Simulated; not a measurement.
# What other settings do to the phonons of (GaN)1(MgO)3 [0001] superlattice, started as wurtzite, part 2 of 2

Which inputs matter for the phonons of (GaN)1(MgO)3 [0001] superlattice, started as wurtzite, and which break the run?

DFT PBEsol, scalar-relativistic, plane waves, PAW.

So far. Step 2 (Linear response at the zone centre): Before it was imposed, the acoustic sum rule was missed by 1.7e-4 eV/Å². Small misses are needed for a sound result but don't prove that mesh and cutoff are converged. The lowest optical mode is real, 95.8 cm⁻¹.

The structure was built from a prototype and need not be the compound's stable phase.

**4. Test: a typed displacement of 0.0005 Å**

The change under test: a typed displacement of 0.0005 Å. A short step drowns in force noise and a long one picks up anharmonic terms. Against the base run the input also has finite displacements, to which this key belongs, in place of linear response, in the unit cell.

input.yaml

```yaml
crystal:
  lattice:
    - [3.3228861999, 0.0, 0.0]
    - [-1.6614430999, 2.877703863, 0.0]
    - [0.0, 0.0, 10.0686012806]
  atoms:
    - { symbol: Ga, position: [0.3333333333, 0.6666666667, 0.0116921515] }
    - { symbol: Mg, position: [0.6666666667, 0.3333333333, 0.248732783] }
    - { symbol: Mg, position: [0.3333333333, 0.6666666667, 0.4907926801] }
    - { symbol: Mg, position: [0.6666666667, 0.3333333333, 0.7310852432] }
    - { symbol: "N", position: [0.3333333333, 0.6666666667, 0.1899219343] }
    - { symbol: O, position: [0.6666666667, 0.3333333333, 0.4510193006] }
    - { symbol: O, position: [0.3333333333, 0.6666666667, 0.6913829482] }
    - { symbol: O, position: [0.6666666667, 0.3333333333, 0.9353729591] }
kpoints:
  mp_grid: { grid: [12, 12, 4] }
hamiltonian:
  xc: pbesol
scf:
  occupations: { method: methfessel_paxton, width: 0.2 }
output:
  eigenvalues: true
phonons:
  method: fd
  supercell: [1, 1, 1]
  amplitude: 0.0005
```

Command:

```console
dft run input.yaml --threads 4 --pin off --max-ram 14336MiB --backend cpu --events-out ev --progress --plain --runs-dir out
```

Numbers of over 12 decimals in the logs are rounded to 6 here.

The program printed:

```text
Engine: dft, aarch64-unknown-linux-gnu
Pseudopotentials: kind: paw
Pseudopotential: Ga, paw, valence charge 13, recommended cutoff 420 eV (normal), Ga.paw
Pseudopotential: Mg, paw, valence charge 10, recommended cutoff 420 eV (normal), Mg.paw
Pseudopotential: N, paw, valence charge 5, recommended cutoff 420 eV (normal), N.paw
Pseudopotential: O, paw, valence charge 6, recommended cutoff 420 eV (normal), O.paw
Functional definition: PBEsol
  exchange = pbesol_x
  correlation = pbesol_c
Crystal: 8 atoms, lattice volume = 96.279 Å³
Basis set: ecut = 420 eV, 1953 PW (Γ), exchange–correlation on 48×48×144 points (8 copies of the dense FFT grid, shifted against one another)
Bands: 41, of which v1, the nominal top of the filled ones, is band 33 counted from 1 (32 counted from 0)
Symmetry: 6 space group operations
k-points: 69 of 576 (time reversal used)
Non-local potential: Ga, projectors of the file, l = 0: 2, l = 1: 2, l = 2: 3, l = 3: 1
Non-local potential: Mg, projectors of the file, l = 0: 3, l = 1: 2, l = 2: 1
Non-local potential: N, projectors of the file, l = 0: 2, l = 1: 2, l = 2: 1
Non-local potential: O, projectors of the file, l = 0: 2, l = 1: 2, l = 2: 1
PAW form: soft (Blöchl's): semilocal exchange-correlation on the pseudo side does not see the compensation charge
PAW frozen core: Ga, regenerated for the run's functional, and the local potential with it (the file was generated under x = pbe(κ = 0.804, μ = 0.219515), c = pbe(β = 0.066725))
PAW frozen core: Mg, regenerated for the run's functional, and the local potential with it (the file was generated under x = pbe(κ = 0.804, μ = 0.219515), c = pbe(β = 0.066725))
PAW frozen core: N, regenerated for the run's functional, and the local potential with it (the file was generated under x = pbe(κ = 0.804, μ = 0.219515), c = pbe(β = 0.066725))
PAW frozen core: O, regenerated for the run's functional, and the local potential with it (the file was generated under x = pbe(κ = 0.804, μ = 0.219515), c = pbe(β = 0.066725))
PAW one-centre angular grid: Ga, 590 points (default); XC on 64 Gauss nodes
PAW one-centre angular grid: Mg, 110 points (default); XC on 64 Gauss nodes
PAW one-centre angular grid: N, 110 points (default); XC on 64 Gauss nodes
PAW one-centre angular grid: O, 110 points (default); XC on 64 Gauss nodes
Initial density: superposition of atomic densities (neutral atoms: chi_scale 0, normalization atom), corrected by the library's trained network
Initial wavefunctions: pseudopotential atomic-orbital guess
Functional: x = pbesol(κ = 0.804, μ = 0.123457), c = pbesol(β = 0.046)
SCF iter   1: F=—  HF=-11547.861540 eV  |F-HF|=—  |Δ(HF+E_count)|=         —  Δρ=1.53e-2  dr2=3.44e-1  ethr=1.77e-3  ⟨swp⟩=5.7  Hψ=11399  notcnv=0  defer=1
preconditioner: auto → LDOS  [insulator: Δε(μ)=0.185 eV  Ē_g=14.910 eV  σ=0.200 eV  W_gap=0.70  n_scr=38 (ndim 8)  ℏωp=24.5 eV  f_vac=0.029  D(μ)=0.28/eV (n_scr^D=2)  ε∞_Penn≈3.7  β→1.0]
SCF iter   2: F=—  HF=-11548.358646 eV  |F-HF|=—  |Δ(HF+E_count)|=   4.97e-1  S|Δr|=    0.00e0  Δρ=4.52e-2  dr2=3.51e0  ethr=5.21e-4  ⟨swp⟩=2.5  Hψ=5204  notcnv=0  defer=223  recentre
SCF iter   3: F=—  HF=-11547.779618 eV  |F-HF|=—  |Δ(HF+E_count)|=   5.79e-1  S|Δr|=    0.00e0  Δρ=2.99e-3  dr2=1.90e-2  ethr=5.21e-4  ⟨swp⟩=2.1  Hψ=5194  notcnv=0  defer=61
SCF iter   4: F=—  HF=-11547.775540 eV  |F-HF|=—  |Δ(HF+E_count)|=   4.08e-3  S|Δr|=    0.00e0  Δρ=1.92e-3  dr2=3.81e-3  ethr=2.88e-5  ⟨swp⟩=2.1  Hψ=4339  notcnv=0  defer=165
SCF iter   5: F=—  HF=-11547.774737 eV  |F-HF|=—  |Δ(HF+E_count)|=   8.03e-4  S|Δr|=    0.00e0  Δρ=7.16e-4  dr2=4.25e-4  ethr=5.78e-6  ⟨swp⟩=2.1  Hψ=3905  notcnv=0  defer=165
SCF iter   6: F=—  HF=-11547.774672 eV  |F-HF|=—  |Δ(HF+E_count)|=   6.53e-5  S|Δr|=    0.00e0  Δρ=2.72e-4  dr2=5.87e-5  ethr=6.44e-7  ⟨swp⟩=2.0  Hψ=3977  notcnv=0  defer=165
SCF iter   7: F=—  HF=-11547.774658 eV  |F-HF|=—  |Δ(HF+E_count)|=   1.44e-5  S|Δr|=    0.00e0  Δρ=1.04e-4  dr2=6.08e-6  ethr=8.89e-8  ⟨swp⟩=2.0  Hψ=3915  notcnv=0  defer=165
SCF iter   8: F=—  HF=-11547.774660 eV  |F-HF|=—  |Δ(HF+E_count)|=   2.36e-6  S|Δr|=    0.00e0  Δρ=5.01e-5  dr2=2.01e-6  ethr=9.21e-9  ⟨swp⟩=2.0  Hψ=4071  notcnv=0  defer=165
SCF iter   9: F=—  HF=-11547.774660 eV  |F-HF|=—  |Δ(HF+E_count)|=   2.70e-7  S|Δr|=    0.00e0  Δρ=1.20e-5  dr2=1.54e-7  ethr=3.04e-9  ⟨swp⟩=2.0  Hψ=3939  notcnv=0  defer=165
SCF iter  10: F=—  HF=-11547.774660 eV  |F-HF|=—  |Δ(HF+E_count)|=   1.03e-8  S|Δr|=    0.00e0  Δρ=3.22e-6  dr2=9.02e-9  ethr=2.33e-10  ⟨swp⟩=2.0  Hψ=3657  notcnv=0  defer=165
[...]
SCF 1 converged in 14 iterations: F = -11547.774660 eV  dr2 = 1.73e-12
[...]
Symmetry: 2 space group operations
k-points: 164 of 576 (time reversal used)
[...]
SCF 2 converged in 9 iterations: F = -11547.774658 eV  dr2 = 6.59e-14
[...]
SCF 3 converged in 10 iterations: F = -11547.774658 eV  dr2 = 5.67e-15
[...]
SCF 4 converged in 10 iterations: F = -11547.774658 eV  dr2 = 1.68e-14
[...]
SCF 5 converged in 10 iterations: F = -11547.774658 eV  dr2 = 7.60e-15
[...]
SCF 6 converged in 9 iterations: F = -11547.774658 eV  dr2 = 1.38e-13
[...]
SCF 7 converged in 10 iterations: F = -11547.774658 eV  dr2 = 8.49e-15
[...]
SCF 8 converged in 9 iterations: F = -11547.774658 eV  dr2 = 4.05e-14
[...]
SCF 13 converged in 10 iterations: F = -11547.774658 eV  dr2 = 6.30e-15
[...]
SCF 14 converged in 9 iterations: F = -11547.774658 eV  dr2 = 1.65e-13
[...]
SCF 15 converged in 10 iterations: F = -11547.774658 eV  dr2 = 5.95e-15
[...]
SCF 16 converged in 9 iterations: F = -11547.774659 eV  dr2 = 3.32e-14
[...]
```

Elapsed: 4 min, on 4 threads of Arm Neoverse V1, shared host; peak memory 0.86 GiB.

The run was cut off at the time limit after its SCF cycle had converged; no result of it is taken.

The program's message: “Warning: RAYON”

**5. Outcome**

```
highest optical mode at the zone centre (no LO-TO term), base : 782 cm⁻¹
lowest optical zone-centre mode, base                         : 95.8 cm⁻¹
```

**Reading.** With a typed displacement of 0.3 Å the run was stopped at its time limit after 240 s, which says nothing on the setting. With a typed displacement of 0.0005 Å the run was stopped at its time limit after 240 s, which says nothing on the setting. With no gap, or one that is small against the smearing, the frequencies hang on the k mesh and the smearing, most of all near Kohn anomalies. A semilocal functional can close a gap that the real compound would have, so the metallic treatment may be an artefact of the level. The starting cell was built on a prototype and not taken from a measurement, so the phase need not exist. These are harmonic frequencies at zero temperature: anharmonic shifts, linewidths and thermal expansion are left out.

[Logs are printed without paths, hosts, clocks, repeated set-up lines and the standing remarks that a program may print on its own settings, such as how far it seeks lower states.]

[Hosts, paths, dates, database ids (printed as entryN), source tags and the programs' standing remarks are cut or masked in the printed files.]
